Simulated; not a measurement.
# KAg (built on the sites of a database entry of CsAu): following an unstable mode

Wanted: the energy along a soft mode of KAg (built on the sites of a database entry of CsAu) and the structure at the end.

Program: an electronic-structure code. Level of theory: DFT PBEsol, scalar-relativistic, plane waves, PAW. Results are calculated unless marked as measured.

The structure was built from a prototype and need not be the compound's stable phase.

## (1) Set-up

The structure is cubic, space group Pm-3m (No. 221). The conventional cell has a = 3.983 Å, b = 3.983 Å, c = 3.983 Å, α = 90.00°, β = 90.00°, γ = 90.00°. K has 8 Ag at 3.45 Å nearest. Ag has 8 K at 3.45 Å nearest. Farther neighbours are not listed.

## (2) The dispersion

The cell comes from relaxations at this level that are not shown. Stability and thermal properties need the whole zone. Linear response on a 2×2×2 q mesh gives force constants as far as a supercell of that size would.

Contents of input.yaml:

```yaml
crystal:
  lattice:
    - [3.9831655217, 0.0, 0.0]
    - [0.0, 3.9831655217, 0.0]
    - [0.0, 0.0, 3.9831655217]
  atoms:
    - { symbol: K, position: [0.5, 0.5, 0.5] }
    - { symbol: Ag, position: [0.0, 0.0, 0.0] }
kpoints:
  mp_grid: { grid: [10, 10, 10] }
hamiltonian:
  xc: pbesol
scf:
  occupations: { method: methfessel_paxton, width: 0.15 }
output:
  eigenvalues: true
phonons:
  method: dfpt
  qmesh: [2, 2, 2]
  temperatures: { t_max: 1000, t_step: 50 }
  qpath:
    path:
      - [[0.0, 0.0, 0.0], [0.0, 0.5, 0.0], [0.5, 0.5, 0.0], [0.0, 0.0, 0.0], [0.5, 0.5, 0.5], [0.0, 0.5, 0.0]]
      - [[0.5, 0.5, 0.5], [0.5, 0.5, 0.0]]
    npoints: 10
```

On the command line:

```sh
> dft run input.yaml --threads 4 --pin off --max-ram 7168MiB --backend cpu --events-out ev --progress --plain --runs-dir out
```

Numbers of over 12 decimals in the logs are rounded to 6 here.

What it wrote:

```text
Engine: dft, aarch64-unknown-linux-gnu
Pseudopotentials: kind: paw
Pseudopotential: K, paw, valence charge 9, recommended cutoff 420 eV (normal), K.paw
Pseudopotential: Ag, paw, valence charge 19, recommended cutoff 420 eV (normal), Ag.paw
Functional definition: PBEsol
  exchange = pbesol_x
  correlation = pbesol_c
Crystal: 2 atoms, lattice volume = 63.195 Å³
Basis set: ecut = 420 eV, 1237 PW (Γ), exchange–correlation on 54×54×54 points (8 copies of the dense FFT grid, shifted against one another)
Bands: 18, of which v1, the nominal top of the filled ones, is band 14 counted from 1 (13 counted from 0)
Symmetry: 48 space group operations
k-points: 56 of 1000
Non-local potential: K, projectors of the file, l = 0: 3, l = 1: 2, l = 2: 2
Non-local potential: Ag, projectors of the file, l = 0: 3, l = 1: 2, l = 2: 2, l = 3: 1
PAW form: soft (Blöchl's): semilocal exchange-correlation on the pseudo side does not see the compensation charge
PAW frozen core: K, regenerated for the run's functional, and the local potential with it (the file was generated under x = pbe(κ = 0.804, μ = 0.219515), c = pbe(β = 0.066725))
PAW frozen core: Ag, regenerated for the run's functional, and the local potential with it (the file was generated under x = pbe(κ = 0.804, μ = 0.219515), c = pbe(β = 0.066725))
PAW one-centre angular grid: K, 110 points (default); XC on 64 Gauss nodes
PAW one-centre angular grid: Ag, 590 points (default); XC on 64 Gauss nodes
Initial density: superposition of atomic densities (neutral atoms: chi_scale 0, normalization atom), corrected by the library's trained network
Initial wavefunctions: pseudopotential atomic-orbital guess
Functional: x = pbesol(κ = 0.804, μ = 0.123457), c = pbesol(β = 0.046)
SCF iter   1: F=—  HF=-9037.831030 eV  |F-HF|=—  |Δ(HF+E_count)|=         —  Δρ=3.09e-3  dr2=4.86e-3  ethr=1.77e-3  ⟨swp⟩=5.1  Hψ=4685  notcnv=0
preconditioner: auto → Resta (q_TF=auto, 2.382 Å⁻¹)  ε∞=4.5  [insulator: Δε(μ)=0.173 eV  Ē_g=10.629 eV  σ=0.150 eV  W_gap=0.54  n_scr=18 (ndim 8)  ℏωp=19.8 eV  f_vac=0.007  D(μ)=0.18/eV (n_scr^D=0)  ε∞_Penn≈4.5]
SCF iter   2: F=—  HF=-9037.830112 eV  |F-HF|=—  |Δ(HF+E_count)|=   9.18e-4  S|Δr|=    0.00e0  Δρ=1.04e-3  dr2=3.76e-4  ethr=1.73e-5  ⟨swp⟩=2.6  Hψ=2171  notcnv=0
preconditioner: auto → Kerker (q_TF=auto, 2.382 Å⁻¹)  [metal: Δε(μ)=0.072 eV  Ē_g=10.668 eV  σ=0.150 eV  W_gap=0.36  n_scr=18 (ndim 8)  ℏωp=19.8 eV  f_vac=0.009  D(μ)=0.18/eV (n_scr^D=0)]
SCF iter   3: F=—  HF=-9037.830072 eV  |F-HF|=—  |Δ(HF+E_count)|=   4.01e-5  S|Δr|=    0.00e0  Δρ=4.95e-4  dr2=1.11e-4  ethr=1.34e-6  ⟨swp⟩=2.0  Hψ=1197  notcnv=0
SCF iter   4: F=—  HF=-9037.830057 eV  |F-HF|=—  |Δ(HF+E_count)|=   1.53e-5  S|Δr|=    0.00e0  Δρ=9.39e-5  dr2=1.21e-5  ethr=3.96e-7  ⟨swp⟩=2.0  Hψ=1546  notcnv=0
SCF iter   5: F=—  HF=-9037.830059 eV  |F-HF|=—  |Δ(HF+E_count)|=   2.44e-6  S|Δr|=    0.00e0  Δρ=3.21e-5  dr2=8.38e-7  ethr=4.32e-8  ⟨swp⟩=2.4  Hψ=1366  notcnv=0
SCF iter   6: F=—  HF=-9037.830050 eV  |F-HF|=—  |Δ(HF+E_count)|=   9.44e-6  S|Δr|=    0.00e0  Δρ=7.39e-6  dr2=3.39e-8  ethr=2.99e-9  ⟨swp⟩=2.8  Hψ=1678  notcnv=0
SCF iter   7: F=—  HF=-9037.830050 eV  |F-HF|=—  |Δ(HF+E_count)|=   2.46e-8  S|Δr|=    0.00e0  Δρ=1.37e-6  dr2=9.61e-10  ethr=1.21e-10  ⟨swp⟩=2.0  Hψ=1501  notcnv=0
SCF iter   8: F=—  HF=-9037.830050 eV  |F-HF|=—  |Δ(HF+E_count)|=   1.02e-9  S|Δr|=    0.00e0  Δρ=3.57e-7  dr2=8.08e-11  ethr=3.43e-12  ⟨swp⟩=2.5  Hψ=1471  notcnv=0
SCF iter   9: F=-9037.830050 eV  HF=-9037.830050 eV  |F-HF|=0.00e0  |Δ(HF+E_count)|=  3.64e-11  S|Δr|=    0.00e0  Δρ=6.20e-8  dr2=1.74e-12  ethr=1.00e-12  ⟨swp⟩=5.2  Hψ=4053  notcnv=0
SCF 1 converged in 9 iterations: F = -9037.830050 eV  dr2 = 1.74e-12
  greatest PAW one-centre occupation: 1.001 electrons in one spin orbital (limit 2), on the Ag atom at site 1 (counted from 0), in its partial waves of l = 0
Initial density: read from a saved state, or passed on in memory by an earlier SCF of this step, an earlier step, the calling program or the single point that the run made first
iter 1 solved again at ethr=3.53e-8 eV; its pass at ethr=3.10e-3 eV (dr2=9.90e-6 eV) is discarded
SCF iter   1: F=—  HF=-9037.830058 eV  |F-HF|=—  |Δ(HF+E_count)|=         —  Δρ=2.43e-7  dr2=1.71e-11  ethr=3.53e-8  ⟨swp⟩=3.2  Hψ=7592  notcnv=0
eigensolver tolerance schedule: the retry pair's looser diagonalisation over-reported the residual by 576976.58 of it (diagonalisation noise at an unbounded share of the residual, at the tolerance the schedule requests for it); recorded, not acted on — ethr = c·dr2/N_el stays at c = 1.0e-1
preconditioner: auto → Kerker (q_TF=auto, 2.382 Å⁻¹)  [metal: Δε(μ)=0.072 eV  Ē_g=10.674 eV  σ=0.150 eV  W_gap=0.36  n_scr=18 (ndim 8)  ℏωp=19.8 eV  f_vac=0.009  D(μ)=0.18/eV (n_scr^D=0)]
SCF iter   2: F=—  HF=-9037.830050 eV  |F-HF|=—  |Δ(HF+E_count)|=   8.33e-6  S|Δr|=    0.00e0  Δρ=1.44e-7  dr2=6.10e-12  ethr=1.00e-12  ⟨swp⟩=3.4  Hψ=4913  notcnv=0
SCF iter   3: F=-9037.830050 eV  HF=-9037.830050 eV  |F-HF|=1.82e-12  |Δ(HF+E_count)|=  3.64e-12  S|Δr|=    0.00e0  Δρ=8.57e-8  dr2=1.77e-12  ethr=1.00e-12  ⟨swp⟩=1.0  Hψ=2240  notcnv=0
SCF 2 converged in 3 iterations: F = -9037.830050 eV  dr2 = 1.77e-12
phonons: the bands overlap, so this run is a metal and interpolates without the dipole-dipole term. If the crystal is really an insulator or semiconductor, its LO-TO splitting is missing
NSCF: frozen V_eff on 56 k-points
NSCF: frozen V_eff on 126 k-points
DFPT response loops at q = (0, 0, 0) (fractional): preconditioner auto → Kerker (q_TF=auto, 2.382 Å⁻¹) (partly filled bands, converged f_vac=0.009); β = 1.00, the filter's whole step (`scf.mixing.beta` (0.50) is not read by the response loops under this deck's `scf.mixing.preconditioner`; to damp them name `kerker` or `kerker_dos`, under which they read `scf.mixing.beta`, and type it under 1.00, their step now; both keys bind the ground state too); Broyden in place of MSR1
NSCF: frozen V_eff on 432 k-points
DFPT response loops at q = (0, 0, -0.5) (fractional): mixed as the last ones told, above
NSCF: frozen V_eff on 432 k-points
DFPT response loops at q = (0, -0.5, -0.5) (fractional): mixed as the last ones told, above
NSCF: frozen V_eff on 252 k-points
DFPT response loops at q = (-0.5, -0.5, -0.5) (fractional): mixed as the last ones told, above
SCF converged after 9 iterations
Stability not checked: this state was not tested for a lower state beside it, because cold or Methfessel-Paxton smearing, or corrected tetrahedra, fill the levels in a way that the test cannot read (fill_not_monotonic; see scf.lower_state_search)
Free energy (F): -9037.830050 eV
Harris-Foulkes:  -9037.830050 eV  (|F-HF|=0.00e0)
Internal energy: -9037.830816 eV  (E = F + TS)
E sigma→0 (E₀):  -9037.830241 eV
Entropy (-TS):   0.000766 eV (0.383 meV/atom)
Fermi energy:    6.687550 eV
--- Per-component energies (eV) ---
  E_band       = -512.449667
  E_kinetic    = 782.836887
  E_local      = -3931.043892  (includes V_loc(G=0)·N_el)
  E_nonlocal   = 96.740088
  E_hartree    = 1689.604665
  E_xc         = -315.821922
  E_vxc        = -396.183764  (∫ρ·V_xc dr)
  E_paw        = -4597.992960  (= ΣΔE_a)
  E_vpaw       = -444.008578  (= ΣTr[D̂ρ^β])
  E_aug_tail   = 0.000289  (compensation charges beyond the density's cutoff)
  E_ewald      = -2762.584596
  E_core_change = 0.430624  (= ΣΔE_core)
  E_smearing   = 0.000766  (= −TS)
  E_closure    = 0.000000  (closes the sum)
  Σ components = -9037.830050   (vs F -9037.830050, Δ=0.00e0)
--- Band table (eV; the first three rows and the last of 56) ---
  k-point 0: bands = [... 10 lower, 2.8181, 2.9749, 2.9749, 2.9749, 10.9484, 10.9484, 12.6277, 12.6277]
  k-point 1: bands = [... 10 lower, 2.9349, 2.9669, 2.9669, 2.9772, 10.5185, 10.9689, 12.4723, 12.4723]
  k-point 2: bands = [... 10 lower, 2.9461, 2.9461, 2.9830, 3.2880, 9.4494, 11.0258, 12.1458, 12.1458]
  k-point 55: bands = [... 10 lower, 2.7603, 3.1638, 3.1638, 8.1501, 8.1501, 8.1501, 8.4285, 13.1938]
--- Phonons (Γ-DFPT): 2 representative perturbations + reference (Σ response iterations 6) ---
  ASR residual: 3.909e-5 → 0.000e0 eV/Å²; symmetrization residual: 2.508e-6 eV/Å²
  ASR residual per site (eV/Å²): 7.88e-7 3.91e-5
  Γ frequencies (cm⁻¹): 0.00 0.00 0.00 105.31 105.31 105.31
--- Phonons (arbitrary-q DFPT): 4 irreducible q on the 2×2×2 mesh ---
  q = [0.0000, 0.0000, 0.0000] (star 1, of the zone-centre solve; hermiticity 4.29e-6, symmetrization 1.86e-11): -0.00 0.00 0.00 105.31 105.31 105.31
  q = [0.0000, 0.0000, -0.5000] (star 3, 4 solved perturbations in 684 linear systems a pass and spin channel, the states on 216 of 1000 k-point pairs; hermiticity 4.15e-13, symmetrization 3.87e-13): 32.99 55.94 55.94 87.28 87.28 131.79
  q = [0.0000, -0.5000, -0.5000] (star 3, 4 solved perturbations in 684 linear systems a pass and spin channel, the states on 216 of 1000 k-point pairs; hermiticity 3.58e-6, symmetrization 3.11e-12): -25.71 -25.71 58.35 83.99 124.96 124.96
  q = [-0.5000, -0.5000, -0.5000] (star 1, 2 solved perturbations on 126 of 1000 k-point pairs; hermiticity 1.68e-12, symmetrization 3.57e-11): 32.59 32.59 32.59 120.51 120.51 120.51
  sum rule: each row above includes the acoustic sum rule's correction from the zone centre's row sums; it moved no ω² by more than (0.31 cm⁻¹)²
  mesh force constants: q→R imaginary residual 2.20e-17; ASR residual 3.909e-5 → 0.000e0 eV/Å²; symmetrization residual 1.221e-15 eV/Å²
  interpolated dispersion: 62 rows × 6 modes
  density of states and harmonic sums: on the 16×16×16 q-mesh, interpolated from the force constants of a 2×2×2 supercell (no non-analytic term)
  largest difference from the sums on the solved wave vectors: F 2.61e-1 eV, S 3.26e-4 and C_V 6.55e-5 eV/K
  zero-point energy: 0.026081 eV/cell   skipped modes (ω ≤ 0): 66, of them read as no rigid motion or as one in doubt: 63 (3.677e-1 modes/cell left out, lowest -25.71 cm⁻¹)   left out of the sums: 6.14e-2 of the cell's modes: C_V's classical limit lies that fraction below 3 k_B per atom; for a crystal, a wire or a layer, F and S can be off by more, and a phonons.interpolated_qmesh denser along its periods is the remedy for the sampling
```

Elapsed: 51 s, on 4 threads of Arm Neoverse V2, shared host; peak memory 0.83 GiB.

Numbers from this step:

```
volume per atom                                         : 31.60 Å³
gap on the k-mesh                                       : 0 eV
sum-rule residual before enforcement                    : 3.91e-5 eV/Å²
lowest frequency on the path                            : -25.71 cm⁻¹
point group                                             : m-3m
highest frequency on the path or at a solved wavevector : 131.8 cm⁻¹
highest optical mode at the zone centre (no LO-TO term) : 105.3 cm⁻¹
lowest optical zone-centre mode                         : 105.3 cm⁻¹
lowest mode on the q mesh (acoustic modes at Γ apart)   : -25.71 cm⁻¹
```

Frequencies (cm⁻¹) solved at each irreducible wavevector; negative means imaginary. Frequencies by wavevector, by row:

```csv
q in reciprocal lattice units,star,mode 1,mode 2,mode 3,mode 4,mode 5,mode 6
0 0 0,1,0,0,0,105.3,105.3,105.3
0 0 -0.5,3,33,55.9,55.9,87.3,87.3,131.8
0 -0.5 -0.5,3,-25.7,-25.7,58.4,84,125,125
-0.5 -0.5 -0.5,1,32.6,32.6,32.6,120.5,120.5,120.5
```

Interpolated from a 2×2×2 q mesh, rough between the solved points. Phonon branches along the path, in cm⁻¹:

```csv
point,branch 1,branch 2,branch 3,branch 4,branch 5,branch 6
Γ,0,0,0,105,105,105
halfway,32,35,35,98,98,117
X,33,56,56,87,87,132
halfway,-8,35,57,86,109,128
M,-26,-26,58,84,125,125
halfway,1,45,46,93,108,118
Γ,0,0,0,105,105,105
halfway,30,30,42,108,112,112
R,33,33,33,120,120,120
halfway,-9,36,46,104,109,126
X,33,56,56,87,87,132
jump to R,33,33,33,120,120,120
halfway,13,13,47,104,123,123
M,-26,-26,58,84,125,125
```

The phonon branches as a text plot (rows in cm⁻¹):

```
    129 |     *********                             ******
    122 |    *       ********               ********      *******
    115 |   *       *     *****          ****    ***       *
    109 |***                 * *** ******          **       *
    102 |***       *          **********            **       *
     96 |   ***   *          **                      ***      *
     89 |      *****      ***                          ***     *
     83 |           ******                                      *
     76 |
     69 |
     63 |
     56 |      ************                            ***    ***
     50 |     *   *        **        ***             ***     *
     43 |    *     *         **         *          ***      *
     37 |   * *            ** **    *           *** *     **
     30 |   ** ***        *    **      *************    ***
     24 |  *      * *           *    **                *   **
     17 | *        *             * **             *
     10 |*           *        **** *               *  *      *
      4 |                *   *   *
     -3 |                         *
     -9 |                  **                       **
    -16 |           * *   *                                   *
    -22 |            *****                                     **
         Γ      X      M          Γ            R        X|R     M
```

Symmetry leaves 4 wavevectors to solve. The lowest mode among them, the acoustic zeros apart, lies at q = (0, -0.5, -0.5) and is imaginary, 25.7i cm⁻¹, so the energy falls along it.

## (3) The mode frozen in, largest atomic shift 0 Å

The mode followed lies at q = (0, -0.5, -0.5) with frequency 25.7i cm⁻¹ and is 2-fold degenerate, the softest among the wavevectors solved. At small amplitude the distorted cell has space group no. 10 by a symmetry search on the positions. The undistorted cell that holds it gives the zero of energy on the same k mesh.

System of this step: KAg (built on the sites of a database entry of CsAu). Symmetry: Pm-3m, No. 221, cubic system. Conventional cell: a = 3.983 Å, b = 3.983 Å, c = 3.983 Å, α = 90.00°, β = 90.00°, γ = 90.00°. K has 8 Ag at 3.45 Å nearest. Nearest to Ag lie 8 K at 3.45 Å. Farther neighbours are not listed.

Contents of input.yaml:

```yaml
crystal:
  lattice:
    - [-3.9831655217, 0.0, 0.0]
    - [0.0, -3.9831655217, -3.9831655217]
    - [0.0, -3.9831655217, 3.9831655217]
  atoms:
    - { symbol: K, position: [0.5, 1.0, 0.5] }
    - { symbol: K, position: [0.5, 0.5, 0.0] }
    - { symbol: Ag, position: [0.0, 0.5, 0.5] }
    - { symbol: Ag, position: [0.0, 1.0, 0.0] }
kpoints:
  mp_grid: { grid: [10, 8, 8] }
hamiltonian:
  xc: pbesol
scf:
  occupations: { method: methfessel_paxton, width: 0.15 }
output:
  forces: true
  stress: true
  eigenvalues: true
```

What it wrote:

```text
[...]
Crystal: 4 atoms, lattice volume = 126.391 Å³
Basis set: ecut = 420 eV, 2465 PW (Γ), exchange–correlation on 54×80×80 points (8 copies of the dense FFT grid, shifted against one another)
Bands: 34, of which v1, the nominal top of the filled ones, is band 28 counted from 1 (27 counted from 0)
Symmetry: 32 space group operations
[...]
k-points: 90 of 640
[...]
k-point 0: bands = [... 24 lower, 2.9739, 2.9739, 3.1547, 6.0454, 8.3248, 8.3248, 10.5285, 10.9482, ... 2 higher]
  k-point 1: bands = [... 24 lower, 2.9723, 2.9739, 3.1292, 5.8876, 8.2759, 8.3942, 10.7283, 10.7800, ... 2 higher]
  k-point 2: bands = [... 24 lower, 2.9719, 3.0589, 3.1926, 5.4397, 8.3297, 8.5950, 10.2724, 10.4884, ... 2 higher]
  k-point 89: bands = [... 24 lower, 3.1547, 3.1547, 6.0454, 6.0454, 8.3247, 8.3247, 8.3249, 8.3249, ... 2 higher]
[key lines of the parts left out:]
SCF converged after 6 iterations
Free energy (F): -18075.655420 eV
Fermi energy:    6.676528 eV
P = ⅓ Tr σ = 0.0161 GPa (0.161 kbar)
```

Elapsed: 4.8 s, on 4 threads; peak memory 0.58 GiB; 19 s of CPU time.

Numbers from this step:

```
pressure                         : 0.01611 GPa
energy from the undistorted cell : 0 meV/atom
```

The run ends at a pressure of 0.02 GPa.

## (4) The mode frozen in, largest atomic shift 0.6 Å

The atoms are moved along the unstable eigenvector, the largest shift by 0.6 Å, with the cell fixed.

input.yaml, the sections that differ from step 3:

```yaml
crystal:
  lattice:
    - [-3.9831655217, 0.0, 0.0]
    - [0.0, -3.9831655217, -3.9831655217]
    - [0.0, -3.9831655217, 3.9831655217]
  atoms:
    - { symbol: K, position: [0.5, 0.94160746, 0.4915610365] }
    - { symbol: K, position: [0.5, 0.55839254, 0.0084389635] }
    - { symbol: Ag, position: [0.0, 0.3945809276, 0.5152352974] }
    - { symbol: Ag, position: [0.0, 1.1054190724, -0.0152352974] }
# kpoints, hamiltonian, scf, output: as in step 3
```

What it wrote:

```text
[...]
Crystal: 4 atoms, lattice volume = 126.391 Å³
Basis set: ecut = 420 eV, 2465 PW (Γ), exchange–correlation on 54×80×80 points (8 copies of the dense FFT grid, shifted against one another)
Bands: 34, of which v1, the nominal top of the filled ones, is band 28 counted from 1 (27 counted from 0)
Symmetry: 4 space group operations
[...]
k-points: 204 of 640
[...]
k-point 0: bands = [... 24 lower, 3.0534, 3.1625, 3.2102, 6.3862, 8.1434, 8.6222, 10.0020, 10.7569, ... 2 higher]
  k-point 1: bands = [... 24 lower, 3.0159, 3.2058, 3.2083, 6.1795, 8.0859, 8.6804, 10.3628, 10.7115, ... 2 higher]
  k-point 2: bands = [... 24 lower, 3.1035, 3.1913, 3.2981, 5.6161, 8.1957, 8.8551, 10.4713, 10.5686, ... 2 higher]
  k-point 203: bands = [... 24 lower, 3.2892, 3.3544, 5.8966, 6.0792, 8.2322, 8.3320, 8.4295, 8.4568, ... 2 higher]
[key lines of the parts left out:]
SCF converged after 7 iterations
Free energy (F): -18075.700689 eV
Fermi energy:    6.812669 eV
P = ⅓ Tr σ = -0.4579 GPa (-4.579 kbar)
```

Elapsed: 9.3 s, on 4 threads; peak memory 0.82 GiB.

This step gave:

```yaml
pressure: -0.4579 GPa
energy_from_the_undistorted_cell: -11.28 meV/atom
```

The energy, extrapolated to zero smearing, is -11.28 meV/atom against the undistorted cell.

The run ends at a pressure of -0.46 GPa, with forces up to 0.044 eV/Å.

## (5) Energy along the mode, all amplitudes (two of the runs are shown above)

An imaginary frequency means negative curvature, so the energy should fall and then rise again as anharmonic terms take over.

This step gave:

```
depth at the lowest point sampled  : 11.28 meV/atom
largest atomic shift at that point : 0.6 Å
```

The energy from the parent by largest atomic shift:

```csv
largest atomic shift (Å),energy from the parent (meV/atom)
0.000,0
0.040,-0.149
0.080,-0.588
0.140,-1.73
0.220,-3.92
0.320,-7.14
0.450,-10.7
0.600,-11.3
```

Displacement at unit largest shift by atom:

```csv
atom,x (Å),y (Å),z (Å),size
K1,0.00,0.44,0.33,0.55
K2,0.00,-0.44,-0.33,0.55
Ag3,0.00,0.60,0.80,1.00
Ag4,0.00,-0.60,-0.80,1.00
```

The lowest of the steps tried is the last one, at 0.6 Å, 11.3 meV/atom below the parent; the bottom of the well need not coincide with a step.

(Part 1 of 3 ends here.)

[Logs are printed without paths, hosts, clocks, repeated set-up lines and the standing remarks that a program may print on its own settings, such as how far it seeks lower states.]

[Hosts, paths, dates, database ids (printed as entryN), source tags and the programs' standing remarks are cut or masked in the printed files.]
